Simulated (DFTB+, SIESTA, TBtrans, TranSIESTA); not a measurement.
# Transport through ethenedithiolate between two C chains (relaxed at zero bias, lead layers held)

Aim: how much does the transmission of ethenedithiolate between two C chains (relaxed at zero bias, lead layers held) hang on the level of theory, and what does each level cost? The current runs along the third cell vector; the first and last atoms are layers of the leads.

Calculated with SIESTA 5.4.2, TranSIESTA 5.4.2, TBtrans 5.4.2, DFTB+ 25.1 with libNEGF and DFTB+ 25.1; PBE, numerical atomic orbitals (DZP), PseudoDojo norm-conserving files converted to PSML; other levels are named step by step, in the first sound run; inputs show where later runs differ.

This is a report of a sequence of runs, with most program output left out.

## (1) The starting structure

The cell holds 22 atoms: 18 C, 2 S and 2 H. Its edges and angles: a = 9.471 Å, b = 9.000 Å, c = 25.997 Å, α = 90.0°, β = 90.0°, γ = 90.0°. Regions: left electrode layer, 6 atoms (6 C); scattering region, 10 atoms (6 C, 2 S and 2 H); right electrode layer, 6 atoms (6 C). Vacuum lies along a and b. The structure's axis is c.

## (2) Relaxation with the leads held

The cell was put together by a script, and a conductance hangs on how the channel binds, so the channel relaxes first, in a cell of fixed length. The input lists the atoms that are held; the electrode layers are among them, since they must match the electrode run.

File RELAX.fdf:

```
SystemLabel RELAX
NumberOfAtoms 22
NumberOfSpecies 3
%block ChemicalSpeciesLabel
  1 6 C
  2 16 S
  3 1 H
%endblock ChemicalSpeciesLabel
LatticeConstant 1.0 Ang
%block LatticeVectors
  9.470796 0.000000 0.000000
  0.000000 9.000000 0.000000
  0.000000 0.000000 25.997007
%endblock LatticeVectors
AtomicCoordinatesFormat Ang
%block AtomicCoordinatesAndAtomicSpecies
  4.735398 4.500000 0.640000 1
  4.735398 4.500000 1.920000 1
  4.735398 4.500000 3.200000 1
  4.735398 4.500000 4.480000 1
  4.735398 4.500000 5.760000 1
  4.735398 4.500000 7.040000 1
  4.735398 4.500000 8.320000 1
  4.735398 4.500000 9.600000 1
  3.768763 4.500003 11.058807 2
  6.220796 4.500003 12.580781 3
  4.111603 4.500003 12.755420 1
  5.359194 4.500002 13.241587 1
  3.250001 4.500003 13.416226 3
  5.702034 4.500003 14.938201 2
  4.735398 4.500000 16.397007 1
  4.735398 4.500000 17.677007 1
  4.735398 4.500000 18.957007 1
  4.735398 4.500000 20.237007 1
  4.735398 4.500000 21.517007 1
  4.735398 4.500000 22.797007 1
  4.735398 4.500000 24.077007 1
  4.735398 4.500000 25.357007 1
%endblock AtomicCoordinatesAndAtomicSpecies
XC.Functional GGA
XC.Authors PBE
PAO.BasisSize DZP
PAO.EnergyShift 0.01 Ry
PAO.SplitNorm 0.15
Mesh.Cutoff 250 Ry
ElectronicTemperature 800 K
Spin non-polarized
MaxSCFIterations 100
SCF.MustConverge false
SCF.DM.Tolerance 0.0002
SCF.H.Tolerance 0.002 eV
SCF.Mixer.Method Pulay
SCF.Mixer.Weight 0.1
SCF.Mixer.History 10
WriteMullikenPop 1
%block kgrid.MonkhorstPack
  1 0 0 0.0
  0 1 0 0.0
  0 0 4 0.0
%endblock kgrid.MonkhorstPack
MD.TypeOfRun Broyden
MD.Steps 40
MD.MaxForceTol 0.05 eV/Ang
MD.MaxDispl 0.15 Ang
Geometry.Must.Converge false
WriteForces true
WriteMDXmol true
%block Geometry.Constraints
  atom [1 -- 6]
  atom [17 -- 22]
%endblock Geometry.Constraints
```

The run is started by

```
> OMP_NUM_THREADS=1 mpirun -n 2 siesta RELAX.fdf > relax.out
```

It took 2.5 min on 2 MPI ranks of Intel Xeon 6975P-C (Granite Rapids), shared host; peak memory 0.7 GiB.

Relaxation path:

| step | energy less that of the first step (eV) |
| --- | --- |
| 1 | 0.0000 |
| 2 | -0.9272 |
| 3 | -1.0703 |
| 4 | -1.3199 |
| 5 | -1.3848 |
| 6 | -1.4436 |
| 7 | -1.4872 |
| 8 | -1.5575 |
| 9 | -1.5703 |
| 10 | -1.5726 |
| 11 | -1.5791 |
| 12 | -1.5818 |
| 13 | -1.5840 |
| 14 | -1.5863 |
| 15 | -1.5881 |
| 16 | -1.5936 |
| 17 | -1.5997 |

The atoms that moved most (Å):

| atom | dx | dy | dz | length |
| --- | --- | --- | --- | --- |
| S14 | 0.269 | 0.000 | 0.053 | 0.274 |
| S9 | -0.269 | 0.000 | -0.053 | 0.274 |
| C15 | 0.194 | 0.000 | -0.078 | 0.209 |
| C8 | -0.194 | 0.000 | 0.078 | 0.209 |
| H10 | 0.055 | 0.000 | 0.118 | 0.131 |
| H13 | -0.055 | 0.000 | -0.118 | 0.131 |
| C7 | -0.108 | 0.000 | 0.071 | 0.129 |
| C16 | 0.108 | 0.000 | -0.071 | 0.129 |

The relaxed structure:

```xyz
22
Lattice="9.4708 0.0000 0.0000 0.0000 9.0000 0.0000 0.0000 0.0000 25.9970" Properties=species:S:1:pos:R:3
C     4.7354    4.5000    0.6400
C     4.7354    4.5000    1.9200
C     4.7354    4.5000    3.2000
C     4.7354    4.5000    4.4800
C     4.7354    4.5000    5.7600
C     4.7354    4.5000    7.0400
C     4.6277    4.5000    8.3908
C     4.5418    4.5000    9.6781
S     3.5002    4.5000   11.0056
H     6.2757    4.5000   12.6992
C     4.1259    4.5000   12.6869
C     5.3449    4.5000   13.3101
H     3.1950    4.5000   13.2979
S     5.9706    4.5000   14.9914
C     4.9290    4.5000   16.3188
C     4.8431    4.5000   17.6063
C     4.7354    4.5000   18.9570
C     4.7354    4.5000   20.2370
C     4.7354    4.5000   21.5170
C     4.7354    4.5000   22.7970
C     4.7354    4.5000   24.0770
C     4.7354    4.5000   25.3570
```

This step gave:

| Quantity | Value |
| --- | --- |
| free energy | -3553.4911 eV |
| Fermi energy | -4.458 eV |
| orbitals | 270 |
| largest force component on a free atom | 0.04857 eV/Å |
| geometry steps | 18 |

The path lists 17 of the run's 18 geometries; the energy of the last one is missing from the table. From the first geometry to the last the energy changes by -1.61 eV.

## (3) One principal layer of the lead

This step: PBE, numerical atomic orbitals (DZP), PseudoDojo norm-conserving files converted to PSML; periodic bulk run (SIESTA 5.4.2).

System of this step: principal layer of the lead. The cell holds 6 atoms: 6 C. Cell: a = 9.471 Å, b = 9.000 Å, c = 7.680 Å, α = 90.0°, β = 90.0°, γ = 90.0°. Vacuum lies along a and b. The structure's axis is c.

The half-infinite leads enter through self-energies, which come from the Hamiltonian of one bulk principal layer. This run also gives the lead's Fermi level, to which the junction is matched.

File ELEC.fdf:

```
SystemLabel ELEC
NumberOfAtoms 6
NumberOfSpecies 3
%block ChemicalSpeciesLabel
  1 6 C
  2 16 S
  3 1 H
%endblock ChemicalSpeciesLabel
LatticeConstant 1.0 Ang
%block LatticeVectors
  9.470796 0.000000 0.000000
  0.000000 9.000000 0.000000
  0.000000 0.000000 7.680000
%endblock LatticeVectors
AtomicCoordinatesFormat Ang
%block AtomicCoordinatesAndAtomicSpecies
  4.735398 4.500000 0.640000 1
  4.735398 4.500000 1.920000 1
  4.735398 4.500000 3.200000 1
  4.735398 4.500000 4.480000 1
  4.735398 4.500000 5.760000 1
  4.735398 4.500000 7.040000 1
%endblock AtomicCoordinatesAndAtomicSpecies
XC.Functional GGA
XC.Authors PBE
PAO.BasisSize DZP
PAO.EnergyShift 0.01 Ry
PAO.SplitNorm 0.15
Mesh.Cutoff 250 Ry
ElectronicTemperature 300 K
Spin non-polarized
MaxSCFIterations 200
SCF.MustConverge true
SCF.DM.Tolerance 0.0001
SCF.H.Tolerance 0.001 eV
SCF.Mixer.Method Pulay
SCF.Mixer.Weight 0.1
SCF.Mixer.History 10
WriteMullikenPop 1
%block kgrid.MonkhorstPack
  1 0 0 0.0
  0 1 0 0.0
  0 0 40 0.0
%endblock kgrid.MonkhorstPack
Diag.ParallelOverK true
TS.HS.Save true
TS.DE.Save true
```

The run is started by

```
> OMP_NUM_THREADS=1 mpirun -n 2 siesta ELEC.fdf > dzp.lead.out
```

Elapsed: 4.4 s, on 2 MPI ranks; peak memory 0.43 GiB.

Numbers from this step:

```yaml
free_energy: -974.2668 eV
fermi_energy: -4.844 eV
orbitals: 78
largest_coupling_past_the_next_principal_layer: 0 eV
```

SIESTA lists orbital radii in bohr. The longest on the lead's atoms, 5.44 bohr, is 2.88 Å, so two such orbitals overlap up to 5.75 Å; the nearest atoms of layers two apart are 8.96 Å apart. The projectors of the pseudopotentials let the Hamiltonian reach a little farther than the overlap.

The open system couples each principal layer to its neighbours alone. The stored Hamiltonian has no element past the next layer.

## (4) Self-consistent junction, 0 V

This step: PBE, numerical atomic orbitals (DZP), PseudoDojo norm-conserving files converted to PSML; open system by non-equilibrium Green functions (TranSIESTA 5.4.2).

System of this step: ethenedithiolate between two C chains as built, then relaxed. The cell holds 22 atoms: 18 C, 2 S and 2 H. Cell: a = 9.471 Å, b = 9.000 Å, c = 25.997 Å, α = 90.0°, β = 90.0°, γ = 90.0°. Regions: left electrode layer, 6 atoms (6 C); scattering region, 10 atoms (6 C, 2 S and 2 H); right electrode layer, 6 atoms (6 C). Vacuum lies along a and b. The structure's axis is c.

The scattering region is made self-consistent with the leads attached; the density comes from a contour in the complex plane, and the charge is free to flow in or out.

File DEV.fdf:

```
SystemLabel DEV
NumberOfAtoms 22
NumberOfSpecies 3
%block ChemicalSpeciesLabel
  1 6 C
  2 16 S
  3 1 H
%endblock ChemicalSpeciesLabel
LatticeConstant 1.0 Ang
%block LatticeVectors
  9.470796 0.000000 0.000000
  0.000000 9.000000 0.000000
  0.000000 0.000000 25.997007
%endblock LatticeVectors
AtomicCoordinatesFormat Ang
%block AtomicCoordinatesAndAtomicSpecies
  4.735398 4.500000 0.640000 1
  4.735398 4.500000 1.920000 1
  4.735398 4.500000 3.200000 1
  4.735398 4.500000 4.480000 1
  4.735398 4.500000 5.760000 1
  4.735398 4.500000 7.040000 1
  4.627729 4.500001 8.390818 1
  4.541832 4.500001 9.678084 1
  3.500223 4.500004 11.005615 2
  6.275720 4.500002 12.699190 3
  4.125914 4.500002 12.686865 1
  5.344891 4.500002 13.310147 1
  3.195037 4.500002 13.297862 3
  5.970576 4.500004 14.991405 2
  4.928973 4.500000 16.318836 1
  4.843075 4.500001 17.606290 1
  4.735398 4.500000 18.957007 1
  4.735398 4.500000 20.237007 1
  4.735398 4.500000 21.517007 1
  4.735398 4.500000 22.797007 1
  4.735398 4.500000 24.077007 1
  4.735398 4.500000 25.357007 1
%endblock AtomicCoordinatesAndAtomicSpecies
XC.Functional GGA
XC.Authors PBE
PAO.BasisSize DZP
PAO.EnergyShift 0.01 Ry
PAO.SplitNorm 0.15
Mesh.Cutoff 250 Ry
ElectronicTemperature 300 K
Spin non-polarized
MaxSCFIterations 200
SCF.MustConverge true
SCF.DM.Tolerance 0.002
SCF.H.Tolerance 0.03 eV
TS.SCF.DM.Tolerance 0.0001
TS.SCF.H.Tolerance 2.205e-04 Ry
SCF.Mixer.Method Pulay
SCF.Mixer.Weight 0.1
SCF.Mixer.History 10
WriteMullikenPop 1
%block kgrid.MonkhorstPack
  1 0 0 0.0
  0 1 0 0.0
  0 0 6 0.0
%endblock kgrid.MonkhorstPack
%block TS.Elecs
  Left
  Right
%endblock TS.Elecs
%block TS.Elec.Left
  HS ELEC.TSHS
  DM-init bulk
  chemical-potential Left
  semi-inf-direction -A3
  electrode-position 1
  bulk true
  Eta 0.0001 eV
  Out-of-core true
  tbt.Out-of-core false
%endblock TS.Elec.Left
%block TS.Elec.Right
  HS ELEC.TSHS
  DM-init bulk
  chemical-potential Right
  semi-inf-direction +A3
  electrode-position end -1
  bulk true
  Eta 0.0001 eV
  Out-of-core true
  tbt.Out-of-core false
%endblock TS.Elec.Right
%block TS.ChemPots
  Left
  Right
%endblock TS.ChemPots
%block TS.ChemPot.Left
  mu V/2
  contour.eq
    begin
      C-Left
      T-Left
    end
%endblock TS.ChemPot.Left
%block TS.Contour.C-Left
  part circle
  from -40.0 eV + V/2 to -10 kT + V/2
  points 25
  method g-legendre
%endblock TS.Contour.C-Left
%block TS.Contour.T-Left
  part tail
  from prev to inf
  points 10
  method g-fermi
%endblock TS.Contour.T-Left
%block TS.ChemPot.Right
  mu -V/2
  contour.eq
    begin
      C-Right
      T-Right
    end
%endblock TS.ChemPot.Right
%block TS.Contour.C-Right
  part circle
  from -40.0 eV - V/2 to -10 kT - V/2
  points 25
  method g-legendre
%endblock TS.Contour.C-Right
%block TS.Contour.T-Right
  part tail
  from prev to inf
  points 10
  method g-fermi
%endblock TS.Contour.T-Right
TS.Elecs.Neglect.Principal true
TS.Contours.Eq.Pole 2.5 eV
%block TS.Contours.nEq
  neq
%endblock TS.Contours.nEq
%block TS.Contour.nEq.neq
  part line
  from -|V|/2 - 5 kT to |V|/2 + 5 kT
  delta 0.02 eV
  method mid-rule
%endblock TS.Contour.nEq.neq
SaveElectrostaticPotential true
DM.UseSaveDM true
SolutionMethod transiesta
TS.Voltage 0 eV
TS.SCF.dQ.Converge false
TS.Contours.nEq.Eta 0.005 eV
```

The run is started by

```
> OMP_NUM_THREADS=1 mpirun -n 2 siesta DEV.fdf > dzp.scf0.out
```

Elapsed: 30 s, on 2 MPI ranks; peak memory 0.68 GiB.

Numbers from this step:

- orbitals: 270
- excess charge of the open region: -0.0635 e

The open region is not held to a fixed charge; it ends 0.064 electron under neutrality, which can shift levels.

## (5) T(E) at 0 V, case PBE, DZP

This step: PBE, numerical atomic orbitals (DZP), PseudoDojo norm-conserving files converted to PSML; open system by non-equilibrium Green functions (TBtrans 5.4.2).

T(E) comes from the Green function of the saved Hamiltonian with both leads attached, energy by energy.

File TBT.fdf:

```
TS.Voltage 0 eV
%block TBT.k
  1 0 0 0.0
  0 1 0 0.0
  0 0 1 0.0
%endblock TBT.k
%block TBT.Contour.line
  from -2.0125 eV to 2.0125 eV
  delta 0.025 eV
  method mid-rule
%endblock TBT.Contour.line
TBT.T.Bulk true
TBT.DOS.Gf true
TBT.T.Eig 3
TBT.Elecs.Eta 0.0001 eV
TBT.DOS.A true
TBT.Current.Orb true
%include DEV.fdf
```

The run is started by

```
> OMP_NUM_THREADS=1 mpirun -n 2 tbtrans TBT.fdf > dzp.tbt0.out
```

Wall time 3.6 s (2 MPI ranks); peak memory 0.18 GiB.

This step gave:

```
transmission at the Fermi level : 0.2697
open channels of the lead       : 2.000
conductance                     : 0.2701 G₀
thermopower                     : 5.384 μV/K
```

One spin. Transmission against energy, zero at the Fermi level:

energy (eV), transmission and a bar from the least value:
```
   -2.000       1.04 ##############################
   -1.900       1.04 ##############################
   -1.800       1.04 ##############################
   -1.700       1.03 #############################
   -1.600       1.01 #############################
   -1.500       0.99 ############################
   -1.400       0.95 ###########################
   -1.300       0.91 #########################
   -1.200       0.85 #######################
   -1.100       0.79 #####################
   -1.000       0.72 ###################
   -0.900       0.66 ################
   -0.800       0.59 ##############
   -0.700       0.53 ############
   -0.600       0.48 ##########
   -0.500       0.43 ########
   -0.400       0.38 #######
   -0.300       0.35 #####
   -0.200       0.32 ####
   -0.100       0.29 ###
    0.000       0.27 ###
    0.100       0.25 ##
    0.200       0.24 #
    0.300       0.23 #
    0.400       0.22 #
    0.500       0.21 
    0.600       0.20 
    0.700       0.20 
    0.800       0.20 
    0.900       0.20 
    1.000       0.20 
    1.100       0.21 
    1.200       0.21 
    1.300       0.22 #
    1.400       0.23 #
    1.500       0.24 ##
    1.600       0.26 ##
    1.700       0.28 ###
    1.800       0.31 ####
    1.900       0.34 #####
    2.000       0.38 #######
```

Mulliken DOS an atom, one spin over height of the atomic layer and energy from the Fermi level.

Ten even steps from '_' (0.018 states/eV) to '@' (0.164 states/eV), each cell a mean:
```
==##--....--##==
==##--....--##==
--##--____--##--
::%%--____--%%::
::%%--____--%%::
..%%--____--%%..
..%%--____--%%..
..%%--____--%%..
__%%--____--%%__
__%%==____==%%__
..%%==____==%%..
..%%==____==%%..
..%%++____++%%..
::%%**____**%%::
--%%##____##%%--
--%%%%....%%%%--
==%%@@....@@%%==
==%%@@....@@%%==
==%%@@::::@@%%==
++%%@@::::@@%%++
++@@@@::::@@@@++
++@@@@::::@@@@++
```
Columns: height of the atomic layer (Å) from 8.39 to 17.6 (not evenly spaced); rows upwards: energy from the Fermi level (eV) from -2 to 2.

One spin. The open channels of the lead stays at 2.00 for energy from -2 to 2 eV.

One spin; device region. Density of states, device against energy, zero at the Fermi level; read off at these points:

| energy (eV) | density of states, device (states/eV) |
| --- | --- |
| -2.0 | 1.04 |
| -1.8 | 1.02 |
| -1.6 | 1.00 |
| -1.4 | 0.986 |
| -1.2 | 0.955 |
| -1.0 | 0.904 |
| -0.8 | 0.837 |
| -0.6 | 0.768 |
| -0.4 | 0.706 |
| -0.2 | 0.656 |
| 0.0 | 0.617 |
| 0.2 | 0.590 |
| 0.4 | 0.573 |
| 0.6 | 0.566 |
| 0.8 | 0.567 |
| 1.0 | 0.576 |
| 1.2 | 0.592 |
| 1.4 | 0.617 |
| 1.6 | 0.651 |
| 1.8 | 0.697 |
| 2.0 | 0.759 |

Table of eigenchannel transmission by energy, zero at the Fermi level:

| energy (eV) | channel 1 | channel 2 |
| --- | --- | --- |
| -2.000 | 0.999 | 0.0444 |
| -1.900 | 1.000 | 0.0407 |
| -1.800 | 0.998 | 0.0374 |
| -1.700 | 0.992 | 0.0345 |
| -1.600 | 0.979 | 0.0319 |
| -1.500 | 0.957 | 0.0296 |
| -1.400 | 0.925 | 0.0275 |
| -1.300 | 0.881 | 0.0257 |
| -1.200 | 0.828 | 0.0241 |
| -1.100 | 0.767 | 0.0227 |
| -1.000 | 0.702 | 0.0215 |
| -0.900 | 0.636 | 0.0204 |
| -0.800 | 0.571 | 0.0194 |
| -0.700 | 0.512 | 0.0186 |
| -0.600 | 0.457 | 0.0178 |
| -0.500 | 0.409 | 0.0172 |
| -0.400 | 0.368 | 0.0166 |
| -0.300 | 0.332 | 0.0161 |
| -0.200 | 0.302 | 0.0157 |
| -0.100 | 0.276 | 0.0154 |
| 0.000 | 0.255 | 0.0151 |
| 0.100 | 0.237 | 0.0149 |
| 0.200 | 0.222 | 0.0147 |
| 0.300 | 0.210 | 0.0146 |
| 0.400 | 0.201 | 0.0145 |
| 0.500 | 0.194 | 0.0145 |
| 0.600 | 0.189 | 0.0145 |
| 0.700 | 0.186 | 0.0146 |
| 0.800 | 0.184 | 0.0147 |
| 0.900 | 0.184 | 0.0148 |
| 1.000 | 0.186 | 0.0150 |
| 1.100 | 0.190 | 0.0152 |
| 1.200 | 0.196 | 0.0155 |
| 1.300 | 0.204 | 0.0158 |
| 1.400 | 0.215 | 0.0161 |
| 1.500 | 0.228 | 0.0165 |
| 1.600 | 0.245 | 0.0170 |
| 1.700 | 0.266 | 0.0174 |
| 1.800 | 0.292 | 0.0180 |
| 1.900 | 0.324 | 0.0185 |
| 2.000 | 0.364 | 0.0192 |

The conductance is 0.270 G0. The largest eigenchannels at the Fermi level pass 0.25 and 0.015. The thermopower is positive, since T(E) falls through the Fermi level. By hand: With G0 = 2e²/h = 77.48 µS, G = 0.270 × 77.48 µS = 20.9 µS, a resistance of 47.8 kΩ. Mott's formula S = −(π²k²T/3e) d ln T/dE has the factor 7.33 µV/K × eV at 300 K; T(−0.05 eV) = 0.2801 and T(+0.05 eV) = 0.2603 give a slope of -0.733 per eV and S ≈ 5.37 µV/K, against 5.38 from the full integral. The shot noise follows from the channels: F = ΣT(1 − T)/ΣT = 0.205 / 0.270 = 0.76.

## (6) Self-consistent junction under bias, bias 0.5 V

This step: PBE, numerical atomic orbitals (DZP), PseudoDojo norm-conserving files converted to PSML; open system by non-equilibrium Green functions (TranSIESTA 5.4.2).

The lower lead's level is set to +0.25 eV and the upper one's to -0.25 eV. The run starts from the density of the voltage before, since a large jump in bias often fails to converge.

Edit DEV.fdf of step 4 so:

```diff
@@ -47,3 +47,3 @@
 Spin non-polarized
-MaxSCFIterations 200
+MaxSCFIterations 120
 SCF.MustConverge true
@@ -52,6 +52,6 @@
 TS.SCF.DM.Tolerance 0.0001
-TS.SCF.H.Tolerance 2.205e-04 Ry
+TS.SCF.H.Tolerance 3.675e-04 Ry
 SCF.Mixer.Method Pulay
 SCF.Mixer.Weight 0.1
-SCF.Mixer.History 10
+SCF.Mixer.History 4
 WriteMullikenPop 1
@@ -146,3 +146,3 @@
 SolutionMethod transiesta
-TS.Voltage 0 eV
+TS.Voltage 0.5 eV
 TS.SCF.dQ.Converge false
```

The run is started by

```
> OMP_NUM_THREADS=1 mpirun -n 2 siesta DEV.fdf > dzp.scf0.5.out
```

Wall time 16 s (2 MPI ranks); peak memory 0.65 GiB.

This step gave:

| Item | Value |
| --- | --- |
| excess charge of the open region | -0.0639 e |

Electrostatic, mean over the points within 1.5 Å of the atoms' projections. Table of potential energy less that at 0 V, bias 0.5 V by z:

z (Å), potential energy less that at 0 V, bias 0.5 V (eV) and a bar from the least value:
```
        0      0.250 ##############################
        1      0.242 #############################
        2      0.233 #############################
        3      0.225 #############################
        4      0.219 ############################
        5      0.214 ############################
        6      0.214 ############################
        7      0.223 ############################
        8      0.201 ###########################
        9      0.176 ##########################
       10      0.146 ########################
       11      0.107 #####################
       12      0.054 ##################
       13     -0.005 ##############
       14     -0.063 ###########
       15     -0.117 ########
       16     -0.153 ######
       17     -0.182 ####
       18     -0.205 ##
       19     -0.225 #
       20     -0.217 ##
       21     -0.217 ##
       22     -0.221 #
       23     -0.228 #
       24     -0.235 
       25     -0.244
```

The open region is not held to a fixed charge; it ends 0.064 electron under neutrality, which can shift levels.

(Continued in part 2 of 3.)

[Logs are printed without paths, hosts, clocks, repeated set-up lines and the standing remarks that a program may print on its own settings, such as how far it seeks lower states.]

[Hosts, paths, dates, database ids (printed as entryN), source tags and the programs' standing remarks are cut or masked in the printed files.]
